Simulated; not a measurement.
**Y2COF MXene monolayer in a perpendicular field**

Aim: how the Y2COF MXene monolayer screens a field along its normal, and what the field does to its bands. A positive field points along +c.

Main program and level: unnamed code; plane-wave DFT, PBE-D3(BJ), built-in PAW (set soft_1); PAW set soft_1.

**1. Starting point**

The cell holds 5 atoms: 1 F, 2 Y, 1 C and 1 O. Its edges and angles: a = 3.478 Å, b = 3.478 Å, c = 41.184 Å, α = 90.0°, β = 90.0°, γ = 120.0°. Vacuum lies along c.

**2. Relaxation**

The starting cell is a guess, so the in-plane lattice and the atoms are relaxed first, with the slab cut off from its images along the normal.

File input.yaml:

```yaml
crystal:
  lattice:
    - [3.47776, 0.0, 0.0]
    - [-1.73888, 3.0118285083, 0.0]
    - [0.0, 0.0, 41.1837308305]
  atoms:
    - { symbol: F, position: [0.3333333333, 0.6666666667, 0.4382798653] }
    - { symbol: "Y", position: [0.6666666667, 0.3333333333, 0.4645082543], spin: 1.0 }
    - { symbol: C, position: [0.0, 0.0, 0.4978280001] }
    - { symbol: "Y", position: [0.3333333333, 0.6666666667, 0.5311477458], spin: 1.0 }
    - { symbol: O, position: [0.6666666667, 0.3333333333, 0.5617201347] }
  periodic: [true, true, false]
magnetization:
  spin_polarized: true
kpoints:
  mp_grid: { grid: [12, 12, 1] }
hamiltonian:
  xc: pbe
  dispersion: d3bj
  pseudopotentials: { kind: paw, paw: { folder: soft_1 } }
scf:
  occupations: { method: fermi_dirac, width: 0.05 }
  convergence: { dr2_threshold: 1.0e-09 }
relax:
  f_tol: 0.004
  max_steps: 90
  cell: {}
output:
  write_potential: true
  write_density: true
  volumetric_format: npy
```

Launch:

```
> dft run input.yaml --threads 2 --pin off --max-ram 3072MiB --backend cpu --events-out ev --progress --plain --runs-dir out
```

Numbers of over 12 decimals in the logs are rounded to 6 here.

Log:

```text
Warning: relax.cell: scf.convergence.dr2_threshold = 1e-9 eV is looser than the 2.1976192814e-10 eV advised for a relaxation that steers and ends on the stress (1e-10 eV for each atom of the cell: 5, times the square of relax.cell.stress_2d_tol = 0.05 N/m over 15.1 Å (the atoms' height at the walk's start and 5 Å past either face), 3.315e-2 GPa, over a crystal's default 0.05). What an SCF threshold leaves in a stress goes as its square root, and in the free energy as the threshold itself, and one threshold admits the most on a small cell: [figures from the program's tests cut] Set scf.convergence.dr2_threshold to 2.1976192814e-10 eV or tighter. [rest of the remark cut]
Engine: dft, aarch64-unknown-linux-gnu
Pseudopotentials: kind: paw
Pseudopotential: F, paw, valence charge 7, recommended cutoff 420 eV (normal), soft_1/F.paw
Pseudopotential: Y, paw, valence charge 11, recommended cutoff 420 eV (normal), soft_1/Y.paw
Pseudopotential: C, paw, valence charge 4, recommended cutoff 420 eV (normal), soft_1/C.paw
Pseudopotential: O, paw, valence charge 6, recommended cutoff 420 eV (normal), soft_1/O.paw
Functional definition: PBE
  parameter kappa = 0.804
  parameter beta = 0.066725
  exchange = pbe_x(kappa = kappa, mu = beta*pi^2/3)
  correlation = pbe_c(beta = beta)
Crystal: 5 atoms, lattice volume = 431.376 Å³
Basis set: ecut = 420 eV, 8411 PW (Γ), exchange–correlation on 48×48×576 points (8 copies of the dense FFT grid, shifted against one another)
Bands: 26, of which v1, the nominal top of the filled ones, is band 20 counted from 1 (19 counted from 0)
Symmetry: 6 space group operations
Space group: P3m1 (ITA 156), of the structure as read, at distance tolerance 7.6e-5 Å
Magnetic group: BNS 156.49 (UNI 1279), of the structure as read, at distance tolerance 7.6e-5 Å
k-points: 19 of 144 (time reversal used)
Non-local potential: F, projectors of the file, l = 0: 2, l = 1: 2, l = 2: 1
Non-local potential: Y, projectors of the file, l = 0: 3, l = 1: 2, l = 2: 2, l = 3: 1
Non-local potential: C, projectors of the file, l = 0: 2, l = 1: 2, l = 2: 1
Non-local potential: O, projectors of the file, l = 0: 2, l = 1: 2, l = 2: 1
PAW form: soft (Blöchl's): semilocal exchange-correlation on the pseudo side does not see the compensation charge
PAW one-centre angular grid: F, 110 points (default); XC on 64 Gauss nodes
PAW one-centre angular grid: Y, 590 points (default); XC on 64 Gauss nodes
PAW one-centre angular grid: C, 110 points (default); XC on 64 Gauss nodes
PAW one-centre angular grid: O, 110 points (default); XC on 64 Gauss nodes
Initial density: superposition of atomic densities (neutral atoms: chi_scale 0, normalization atom)
Starting moments: Σ|m| = 2 μB on 2 of 5 sites
Initial wavefunctions: pseudopotential atomic-orbital guess
Functional: x = pbe(κ = 0.804, μ = 0.219515), c = pbe(β = 0.066725)
SCF iter   1: F=—  HF=-9332.694829 eV  |F-HF|=—  |Δ(HF+E_count)|=         —  Δρ=3.05e-2 (↑3.05e-2 ↓2.14e-2)  dr2=2.06e1  dr2_m=2.18e-1  M=0.825 μB ∫|m|=0.850 μB  β_m=0.30  ethr=3.10e-3  ⟨swp⟩=12.5  Hψ=7213  notcnv=0
Mixer restart at iter 1: flushing history
preconditioner: auto → LDOS  [metal: Δε(μ)=0.006 eV  Ē_g=16.522 eV  σ=0.050 eV  W_gap=0.03  n_scr=22 (ndim 8)  ℏωp=10.6 eV  f_vac=0.786  D(μ)=7.48/eV (n_scr^D=22)]
spin=Collinear: LDOS preconditioning applied to the charge; magnetization (m = ρ↑ − ρ↓) channel mixes plain (no charge-response kernel on spin).
SCF iter   2: F=—  HF=-9330.968904 eV  |F-HF|=—  |Δ(HF+E_count)|=    1.73e0  Δρ=2.41e-2 (↑2.41e-2 ↓1.58e-2)  dr2=1.38e1  dr2_m=1.22e-1  M=0.849 μB ∫|m|=0.865 μB  β_m=0.56  ethr=3.10e-3  ⟨swp⟩=3.8  Hψ=2362  notcnv=0  defer=64
SCF iter   3: F=—  HF=-9328.944673 eV  |F-HF|=—  |Δ(HF+E_count)|=    2.02e0  Δρ=1.24e-2 (↑1.24e-2 ↓9.23e-3)  dr2=4.10e0  dr2_m=2.72e-2  M=0.936 μB ∫|m|=0.940 μB  β_m=0.67  ethr=3.10e-3  ⟨swp⟩=7.6  Hψ=2771  notcnv=0  defer=76
SCF iter   4: F=—  HF=-9328.471658 eV  |F-HF|=—  |Δ(HF+E_count)|=   4.73e-1  Δρ=6.62e-3 (↑3.50e-3 ↓6.62e-3)  dr2=5.09e-1  dr2_m=2.61e-2  M=0.980 μB ∫|m|=1.074 μB  β_m=0.82  ethr=3.10e-3  ⟨swp⟩=7.6  Hψ=2823  notcnv=0  defer=87
SCF iter   5: F=—  HF=-9328.530236 eV  |F-HF|=—  |Δ(HF+E_count)|=   5.86e-2  Δρ=3.24e-3 (↑1.65e-3 ↓3.24e-3)  dr2=2.99e-1  dr2_m=3.25e-3  M=0.982 μB ∫|m|=1.066 μB  β_m=0.91  ethr=1.31e-3  ⟨swp⟩=5.1  Hψ=2093  notcnv=0  defer=67
SCF iter   6: F=—  HF=-9328.525719 eV  |F-HF|=—  |Δ(HF+E_count)|=         —  Δρ=1.69e-3 (↑1.53e-3 ↓1.69e-3)  dr2=1.66e-2  dr2_m=4.34e-3  M=0.935 μB ∫|m|=1.012 μB  β_m=0.91  ethr=7.68e-4  ⟨swp⟩=3.7  Hψ=1566  notcnv=0  defer=57
SCF iter   7: F=—  HF=-9328.523554 eV  |F-HF|=—  |Δ(HF+E_count)|=   2.16e-3  Δρ=3.82e-4 (↑3.82e-4 ↓2.82e-4)  dr2=1.22e-3  dr2_m=1.35e-4  M=0.938 μB ∫|m|=1.009 μB  β_m=0.89  ethr=4.25e-5  ⟨swp⟩=4.8  Hψ=2657  notcnv=0  defer=72
SCF iter   8: F=—  HF=-9328.523596 eV  |F-HF|=—  |Δ(HF+E_count)|=   4.21e-5  Δρ=1.68e-4 (↑1.68e-4 ↓1.45e-4)  dr2=4.58e-4  dr2_m=1.21e-5  M=0.938 μB ∫|m|=1.006 μB  β_m=0.76  ethr=3.13e-6  ⟨swp⟩=3.8  Hψ=2340  notcnv=0  defer=73
SCF iter   9: F=—  HF=-9328.523637 eV  |F-HF|=—  |Δ(HF+E_count)|=   4.09e-5  Δρ=4.93e-5 (↑4.92e-5 ↓4.93e-5)  dr2=5.42e-5  dr2_m=6.82e-7  M=0.938 μB ∫|m|=1.006 μB  β_m=0.86  ethr=1.18e-6  ⟨swp⟩=3.3  Hψ=1745  notcnv=0  defer=63
SCF iter  10: F=—  HF=-9328.523655 eV  |F-HF|=—  |Δ(HF+E_count)|=   1.73e-5  Δρ=8.37e-6 (↑8.37e-6 ↓8.20e-6)  dr2=3.07e-6  dr2_m=8.48e-8  M=0.938 μB ∫|m|=1.006 μB  β_m=0.89  ethr=1.39e-7  ⟨swp⟩=3.3  Hψ=1920  notcnv=0  defer=67
SCF iter  11: F=—  HF=-9328.523656 eV  |F-HF|=—  |Δ(HF+E_count)|=   1.87e-6  Δρ=3.68e-6 (↑3.52e-6 ↓3.68e-6)  dr2=6.02e-7  dr2_m=9.10e-9  M=0.938 μB ∫|m|=1.006 μB  β_m=0.90  ethr=7.87e-9  ⟨swp⟩=3.2  Hψ=2107  notcnv=0  defer=60
SCF iter  12: F=—  HF=-9328.523657 eV  |F-HF|=—  |Δ(HF+E_count)|=   2.23e-7  Δρ=1.89e-6 (↑1.89e-6 ↓1.57e-6)  dr2=3.98e-8  dr2_m=2.03e-9  M=0.938 μB ∫|m|=1.006 μB  β_m=0.84  ethr=1.54e-9  ⟨swp⟩=3.3  Hψ=1886  notcnv=0  defer=58
SCF iter  13: F=—  HF=-9328.523657 eV  |F-HF|=—  |Δ(HF+E_count)|=   2.42e-8  Δρ=5.75e-7 (↑4.53e-7 ↓5.75e-7)  dr2=5.83e-9  dr2_m=4.80e-10  M=0.938 μB ∫|m|=1.006 μB  β_m=0.92  ethr=1.02e-10  ⟨swp⟩=3.4  Hψ=1985  notcnv=0  defer=55
SCF iter  14: F=—  HF=-9328.523657 eV  |F-HF|=—  |Δ(HF+E_count)|=   1.54e-8  Δρ=3.13e-7 (↑3.13e-7 ↓2.42e-7)  dr2=9.43e-10  dr2_m=6.59e-11  M=0.938 μB ∫|m|=1.006 μB  β_m=0.83  ethr=1.50e-11  ⟨swp⟩=3.1  Hψ=2075  notcnv=0  defer=52
[...]
relax step   8: F+E_penalty+E_count = -9329.97517521 eV  Δ(F+E_penalty+E_count) = +3.220e-6 eV  max|allowed force component| = 2.165e-4 eV/Å  Δτ_max = 0.0002 Å  P = +0.001 N/m  Ω = 446.087 Å³  energy of the carried Pulay correction = -3.335e-3 eV  fix = [c, alpha, beta]  reactions: c +0.000 N/m  (5 SCF iters, accepted)
relax step   9: F+E_penalty+E_count = -9329.97956819 eV  Δ(F+E_penalty+E_count) = -4.393e-3 eV  max|allowed force component| = 3.945e-4 eV/Å  Δτ_max = 0.0000 Å  P = +0.097 N/m  Ω = 446.087 Å³  fix = [c, alpha, beta]  reactions: c +0.000 N/m  stress off target by 9.74e-2 N/m on what of the cell is left free  SCF on the basis re-selected at this cell (its energy is not comparable with the rows above)  (8 SCF iters)
relax step  10: F+E_penalty+E_count = -9329.97950736 eV  Δ(F+E_penalty+E_count) = +6.083e-5 eV  max|allowed force component| = 8.153e-4 eV/Å  Δτ_max = 0.0013 Å  P = +0.006 N/m  Ω = 446.498 Å³  energy of the carried Pulay correction = -9.283e-5 eV  fix = [c, alpha, beta]  reactions: c +0.000 N/m  (6 SCF iters, accepted)
iter 1 solved again at ethr=3.89e-8 eV; its pass at ethr=3.10e-3 eV (dr2=1.52e-5 eV) is discarded
SCF iter   1: F=—  HF=-9329.979383 eV  |F-HF|=—  |Δ(HF+E_count)|=         —  Δρ=1.90e-6 (↑1.85e-6 ↓1.90e-6)  dr2=4.44e-9  dr2_m=3.00e-10  M=1.000 μB ∫|m|=1.032 μB  β_m=0.65  ethr=3.89e-8  ⟨swp⟩=7.9  Hψ=12217  notcnv=0
preconditioner: auto → LDOS  [metal: Δε(μ)=0.033 eV  Ē_g=15.099 eV  σ=0.050 eV  W_gap=0.16  n_scr=22 (ndim 8)  ℏωp=10.1 eV  f_vac=0.804  D(μ)=1.32/eV (n_scr^D=8)]
spin=Collinear: LDOS preconditioning applied to the charge; magnetization (m = ρ↑ − ρ↓) channel mixes plain (no charge-response kernel on spin).
SCF iter   2: F=—  HF=-9329.979573 eV  |F-HF|=—  |Δ(HF+E_count)|=   1.89e-4  Δρ=7.49e-7 (↑7.49e-7 ↓6.84e-7)  dr2=2.16e-9  dr2_m=5.57e-11  M=1.000 μB ∫|m|=1.032 μB  β_m=0.48  ethr=1.14e-11  ⟨swp⟩=5.0  Hψ=3203  notcnv=0
SCF iter   3: F=—  HF=-9329.979577 eV  |F-HF|=—  |Δ(HF+E_count)|=   4.38e-6  Δρ=4.20e-7 (↑4.20e-7 ↓4.14e-7)  dr2=2.99e-10  dr2_m=3.21e-11  M=1.000 μB ∫|m|=1.032 μB  β_m=0.55  ethr=5.55e-12  ⟨swp⟩=3.1  Hψ=1821  notcnv=0
iter 4 met the thresholds in force, and the SCF goes on: an eigenvalue changes by 10.79 meV, over its tolerance of 0.05 meV (output.eigenvalues, Limitations)
SCF iter   4: F=-9329.979583 eV  HF=-9329.979582 eV  |F-HF|=8.71e-7  |Δ(HF+E_count)|=   4.73e-6  Δρ=1.17e-7 (↑1.17e-7 ↓1.15e-7)  dr2=4.99e-11  dr2_m=7.13e-12  M=1.000 μB ∫|m|=1.032 μB  β_m=0.71  ethr=1.00e-12  ⟨swp⟩=14.3  Hψ=7718  notcnv=0
iter 5 met the thresholds in force, and the SCF goes on: an eigenvalue changes by 5.73 meV, over its tolerance of 0.05 meV (output.eigenvalues, Limitations)
SCF iter   5: F=-9329.979583 eV  HF=-9329.979583 eV  |F-HF|=2.72e-8  |Δ(HF+E_count)|=   8.44e-7  Δρ=2.20e-8 (↑2.20e-8 ↓1.88e-8)  dr2=3.27e-12  dr2_m=1.06e-12  M=1.000 μB ∫|m|=1.032 μB  β_m=1.00  ethr=1.00e-12  ⟨swp⟩=9.2  Hψ=5928  notcnv=0
Mixer restart at iter 5: flushing history
SCF iter   6: F=-9329.979583 eV  HF=-9329.979583 eV  |F-HF|=6.55e-11  |Δ(HF+E_count)|=   2.72e-8  Δρ=2.67e-8 (↑1.33e-8 ↓2.67e-8)  dr2=3.46e-11  dr2_m=3.57e-13  M=1.000 μB ∫|m|=1.032 μB  ethr=1.00e-12  ⟨swp⟩=8.3  Hψ=5522  notcnv=0
SCF 11 converged in 6 iterations: F = -9329.979583 eV  dr2 = 3.46e-11
relax step  11: F+E_penalty+E_count = -9329.97958253 eV  Δ(F+E_penalty+E_count) = -7.517e-5 eV  max|allowed force component| = 8.107e-4 eV/Å  Δτ_max = 0.0000 Å  P = +0.007 N/m  Ω = 446.498 Å³  fix = [c, alpha, beta]  reactions: c +0.000 N/m  stress off target by 6.90e-3 N/m on what of the cell is left free  SCF on the basis re-selected at this cell (its energy is not comparable with the rows above)  (6 SCF iters)
basis re-selected at this cell: Δ(F+E_penalty+E_count) = -7.517e-5 eV, ΔP = +0.001 N/m vs the last step (what re-selecting the basis moved, of the pressure what is left beyond the Pulay correction that the steps carried, after the strain that the cell walked since its last selection, with what the two solves' SCF thresholds leave and, on support functions, any second-order correction that the steps lacked; it is no m [...]
WARN: The output density's exchange-correlation potential varies sharply where the density is thin. Do not read a vacuum level from v_tot or v_xc, or from such a field of the output density. On a cell that repeats whose density bears no net charge and no dipole along the vacuum's axis use v_es (v_loc + v_h of the components); under efield.dipole_correction with no amplitude use v_es + v_field, which holds any externa [...]
SCF converged after 6 iterations
an eigenvalue changed by more than its tolerance at an iteration that met the thresholds in force, so the SCF went on 2 times, its first undamped step at iteration 5: the last check found none over its tolerance
Magnetization: 0.9996 μB (19.9998 up, 19.0002 down)
Absolute magnetization: 1.0319 μB (∫|ρ↑−ρ↓|, with the PAW one-centre terms)
Spin contamination: 0.0080 ħ² per cell (⟨S²⟩ above its minimum at these occupations)
Per-site moments (μB) at R_I (Å): [(0.010389, 0.978331), (0.061021, 0.978331), (0.627364, 0.995794), (0.00469702, 0.893545), (0.044449, 0.893545)]
Free energy (F): -9329.979583 eV
Harris-Foulkes:  -9329.979583 eV  (|F-HF|=6.55e-11)
Internal energy: -9329.968428 eV  (E = F + TS)
E sigma→0 (E₀):  -9329.974005 eV
Entropy (-TS):   -0.011154 eV (-2.231 meV/atom)
Fermi energy:    -5.073047 eV
--- Per-component energies (eV) ---
  E_band       = -765.766957
  E_kinetic    = 1085.039211
  E_local      = -104658.052079  (includes V_loc(G=0)·N_el)
  E_nonlocal   = 215.073358
  E_hartree    = 51726.519958
  E_xc         = -555.943935
  E_vxc        = -662.916370  (∫ρ·V_xc dr)
  E_paw        = -6097.420074  (= ΣΔE_a)
  E_vpaw       = -197.952916  (= ΣTr[D̂ρ^β])
  E_aug_tail   = 0.001534  (compensation charges beyond the density's cutoff)
  E_ewald      = 48955.586889
  E_disp       = -0.773291  (pairwise vdW)
  E_smearing   = -0.011154  (= −TS)
  E_closure    = 0.000000  (closes the sum)
  Σ components = -9329.979583   (vs F -9329.979583, Δ=0.00e0)
--- Forces (eV/Å), atoms counted from 1 ---
  atom   1  F      0.00000000     0.00000000    -0.00003217
  atom   2  Y      0.00000000    -0.00000000     0.00027215
  atom   3  C     -0.00000000     0.00000000    -0.00080993
  atom   4  Y      0.00000000     0.00000000     0.00026646
  atom   5  O      0.00000000     0.00000000     0.00030735
  max |Σ_I F_I| component: 3.87e-6 eV/Å
--- 2D stress c σ (N/m, compression-positive) ---
        0.006902      -0.000000      -0.000000
        0.000000       0.006902      -0.000000
       -0.000000      -0.000000       0.000000
  P = ½ c Tr σ = 0.0069 N/m
--- Band table (eV; the first three rows and the last of 38) ---
  k-point 0 ↑: bands = [... 16 lower, -7.8502, -6.1789, -5.3520, -5.3520, -2.0059, -1.2341, -1.2341, -1.0788, ... 2 higher]
  k-point 1 ↑: bands = [... 16 lower, -7.7750, -6.1331, -5.5134, -5.3871, -1.9433, -1.3050, -1.1373, -1.0231, ... 2 higher]
  k-point 2 ↑: bands = [... 16 lower, -7.6364, -6.2332, -5.6790, -5.4721, -1.9761, -1.2740, -0.9872, -0.8551, ... 2 higher]
  k-point 18 ↓: bands = [... 16 lower, -7.2676, -6.2977, -5.6133, -5.1835, -1.4985, -0.7081, -0.3541, -0.1905, ... 2 higher]
  the weakly bound empty levels are not read free of the cell's end (no_gap_told)
--- Relaxed structure (9 steps of the walk, 9 accepted, 2 SCFs on fresh bases) ---
  F+E_penalty+E_count = -9329.97958253 eV   max|allowed force component| = 8.107e-4 eV/Å   (the final SCF, on the basis selected at the relaxed cell)
  cell:  # Å, volume = 446.4981 Å³
    - [3.538194, 0, 0]
    - [-1.769097, 3.064166, 0]
    - [0, 0, 41.1837308305]
  atoms:
    - { symbol: F, position: [0.333333, 0.666667, 0.435348] }
    - { symbol: Y, position: [0.666667, 0.333333, 0.464607] }
    - { symbol: C, position: [-1.7412773965899268e-18, 0, 0.495841] }
    - { symbol: Y, position: [0.333333, 0.666667, 0.540095] }
    - { symbol: O, position: [0.666667, 0.333333, 0.557593] }
```

Elapsed: 5.3 min, on 2 threads of Arm Neoverse V1, shared host; peak memory 0.81 GiB.

The steps of the relaxation:

```
step  energy less that of the first step (eV)  largest force component (eV/Å)  volume (Å³)
   1                                   0.0000                          4.9681       431.38
   2                                  -1.0867                          2.7465       434.26
   3                                  -1.3592                          1.1299       436.04
   4                                  -1.4493                          0.1389       443.75
   5                                  -1.4509                          0.0854       446.04
   6                                  -1.4515                          0.0391       446.01
   7                                  -1.4515                          0.0042       446.07
   8                                  -1.4515                          0.0002       446.09
  9*                                  -1.4559                          0.0004       446.09
  10                                  -1.4559                          0.0008       446.50
 11*                                  -1.4559                          0.0008       446.50
```

Relaxation steps marked * repeat the geometry before them on a plane-wave basis chosen anew for their cell, so energy and pressure can jump there.

The run keeps the 6 symmetry operations that it works with, so distortions that break them were not tested.

```
cell as run  before  after  change
      a (Å)   3.478  3.538  +1.7 %
      b (Å)   3.478  3.538  +1.7 %
```

The atoms that moved most (Å, along periodic axes as changes of fractional coordinates times the final cell, across vacuum about the mean position):

```
atom     dx     dy      dz  length
  Y4  0.000  0.000   0.368   0.368
  O5  0.000  0.000  -0.170   0.170
  F1  0.000  0.000  -0.121   0.121
  C3  0.000  0.000  -0.082   0.082
```

Final coordinates:

```xyz
5
Lattice="3.5382 0.0000 0.0000 -1.7691 3.0642 0.0000 0.0000 0.0000 41.1837" Properties=species:S:1:pos:R:3
F     0.0000    2.0428   17.9292
Y     1.7691    1.0214   19.1343
C     0.0000    0.0000   20.4206
Y     0.0000    2.0428   22.2431
O     1.7691    1.0214   22.9638
```

This step gave:

```yaml
energy_at_zero_smearing: -9329.9740 eV
total_moment: 0.9996 μB
site_moments: 0.01039, 0.06102, 0.6274, 0.004697, 0.04445 μB
```

Site moment by atom:

```
atom  site moment (μB)
  F1             0.010
  Y2             0.061
  C3             0.627
  Y4             0.005
  O5             0.044
```

The lattice constant a goes from 3.478 to 3.538 Å.

(Part 1 of 3 ends here.)

[Logs are printed without paths, hosts, clocks, repeated set-up lines and the standing remarks that a program may print on its own settings, such as how far it seeks lower states.]

[Hosts, paths, dates, database ids (printed as entryN), source tags and the programs' standing remarks are cut or masked in the printed files.]

[Maps of the electrostatic potential energy from the program leave out the sawtooth potential of an applied field or a dipole correction, so their vacuum need not be flat; planar profiles and work functions include it.]
